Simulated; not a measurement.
# Simulated STM of honeycomb BAs on Al(111)

What would an STM show on honeycomb BAs on Al(111) at several biases?

Calculated with an electronic-structure code; plane-wave DFT, PBE-D3(BJ), built-in PAW, in the first sound run; inputs show where later runs differ.

## 1. Starting point

The cell holds 22 atoms: 16 Al, 3 As and 3 B. Cell: a = 5.872 Å, b = 5.872 Å, c = 27.015 Å, α = 90.0°, β = 90.0°, γ = 120.0°. Vacuum lies along c.

## 2. Relaxation

The structure is relaxed first, because levels and dipoles at a surface follow the positions of the outer atoms.

input.yaml reads:

```yaml
crystal:
  lattice:
    - [5.8716522377, 0.0, 0.0]
    - [-2.9358261188, 5.085, 0.0]
    - [0.0, 0.0, 27.0148057707]
  atoms:
    - { symbol: Al, position: [0.0, 0.0, 0.314642277] }
    - { symbol: Al, position: [0.0, 0.5, 0.314642277] }
    - { symbol: Al, position: [0.5, 0.0, 0.314642277] }
    - { symbol: Al, position: [0.5, 0.5, 0.314642277] }
    - { symbol: Al, position: [0.33333333, 0.16666667, 0.4011973539] }
    - { symbol: Al, position: [0.33333333, 0.66666667, 0.4011973539] }
    - { symbol: Al, position: [0.83333333, 0.16666667, 0.4011973539] }
    - { symbol: Al, position: [0.83333333, 0.66666667, 0.4011973539] }
    - { symbol: Al, position: [0.16666667, 0.33333333, 0.4877524307] }
    - { symbol: Al, position: [0.16666667, 0.83333333, 0.4877524307] }
    - { symbol: Al, position: [0.66666667, 0.33333333, 0.4877524307] }
    - { symbol: Al, position: [0.66666667, 0.83333333, 0.4877524307] }
    - { symbol: Al, position: [0.0, 0.0, 0.5743075076] }
    - { symbol: Al, position: [0.0, 0.5, 0.5743075076] }
    - { symbol: Al, position: [0.5, 0.0, 0.5743075076] }
    - { symbol: Al, position: [0.5, 0.5, 0.5743075076] }
    - { symbol: As, position: [0.5, 0.5, 0.685357723] }
    - { symbol: As, position: [0.83333333, 0.16666667, 0.685357723] }
    - { symbol: As, position: [0.16666667, 0.83333334, 0.685357723] }
    - { symbol: B, position: [0.5, 0.83333334, 0.685357723] }
    - { symbol: B, position: [0.83333333, 0.5, 0.685357723] }
    - { symbol: B, position: [0.16666667, 0.16666667, 0.685357723] }
kpoints:
  mp_grid: { grid: [6, 6, 1] }
hamiltonian:
  xc: pbe
  dispersion: d3bj
scf:
  occupations: { method: fermi_dirac, width: 0.1 }
  convergence: { dr2_threshold: 1.0e-08 }
efield:
  axis: 3
  dipole_correction: true
  ramp_position: 0.97
  ramp_width: 0.06
relax:
  f_tol: 0.015
  max_steps: 90
  constraints: [{ sites: [0, 1, 2, 3, 4, 5, 6, 7] }]
output:
  write_potential: true
  write_density: true
  volumetric_format: npy
```

The run is started by

```bash
$ dft run input.yaml --threads 4 --pin off --max-ram 6144MiB --backend cpu --events-out ev --progress --plain --runs-dir out
```

Then come: band densities for the images; A changed input; the same run with other settings: efield.amplitude = 0.3. Settings of the main run: cutoff 420 eV, 12×12×1 k-mesh, Fermi-Dirac occupations, smearing width 0.05 eV, surface honeycomb BAs on Al(111), biases (-0.3, -1, -2, 0.3, 1, 2) V, heights (3, 5) Å.

Before running: what should come out for the filled states, sample bias -0.3 V, setpoint the mean density at 3 Å; and empty states, sample bias +2 V, setpoint the mean density at 5 Å?

The bright spots lie over As in the filled states and over As in the empty states, with corrugations from 0.059 to 0.67 Å. Between 3 and 5 Å the density falls as exp(−2κz) with κ from 1.03 to 1.32 Å⁻¹, so the current drops by a factor of 7.8 to 14 per ångström. The Tersoff-Hamann model takes an s-wave tip and leaves out forces between tip and sample.

| Item | Value |
| --- | --- |
| work function | 4.63 eV |
| filled states, sample bias -0.3 V, setpoint the mean density at 3 Å | corrugation 0.67 Å, highest over As |
| filled states, sample bias -0.3 V, setpoint the mean density at 5 Å | corrugation 0.36 Å, highest over As |
| filled states, sample bias -1 V, setpoint the mean density at 3 Å | corrugation 0.55 Å, highest over As |
| filled states, sample bias -1 V, setpoint the mean density at 5 Å | corrugation 0.24 Å, highest over As |
| filled states, sample bias -2 V, setpoint the mean density at 3 Å | corrugation 0.44 Å, highest over As |
| filled states, sample bias -2 V, setpoint the mean density at 5 Å | corrugation 0.16 Å, highest over As |
| empty states, sample bias +0.3 V, setpoint the mean density at 5 Å | corrugation 0.22 Å, highest over As |
| empty states, sample bias +1 V, setpoint the mean density at 3 Å | corrugation 0.33 Å, highest over As |
| empty states, sample bias +1 V, setpoint the mean density at 5 Å | corrugation 0.070 Å, highest over As |
| empty states, sample bias +2 V, setpoint the mean density at 3 Å | corrugation 0.29 Å, highest over As |
| empty states, sample bias +2 V, setpoint the mean density at 5 Å | corrugation 0.059 Å, highest over As |

The metal is strained in the plane to fit the layer, and one registry was run. Spin-orbit coupling is left out.

Measured cost of this study's runs, whether or not they are used above (PBE-D3(BJ), Al16B3As3, 22 atoms, cutoff 420 eV), all on 4 threads of Arm Neoverse V1, shared host:

| run | k-mesh | wall time |
| --- | --- | --- |
| relaxation of atoms | 6×6×1 | 2.5 min |
| SCF and DOS | 12×12×1 | 93 s |
| SCF (altered settings) | 3×3×1 | 9.7 s |
| SCF (altered settings) | 12×12×1 | 92 s |

[Logs are printed without paths, hosts, clocks, repeated set-up lines and the standing remarks that a program may print on its own settings, such as how far it seeks lower states.]

[Hosts, paths, dates, database ids (printed as entryN), source tags and the programs' standing remarks are cut or masked in the printed files.]
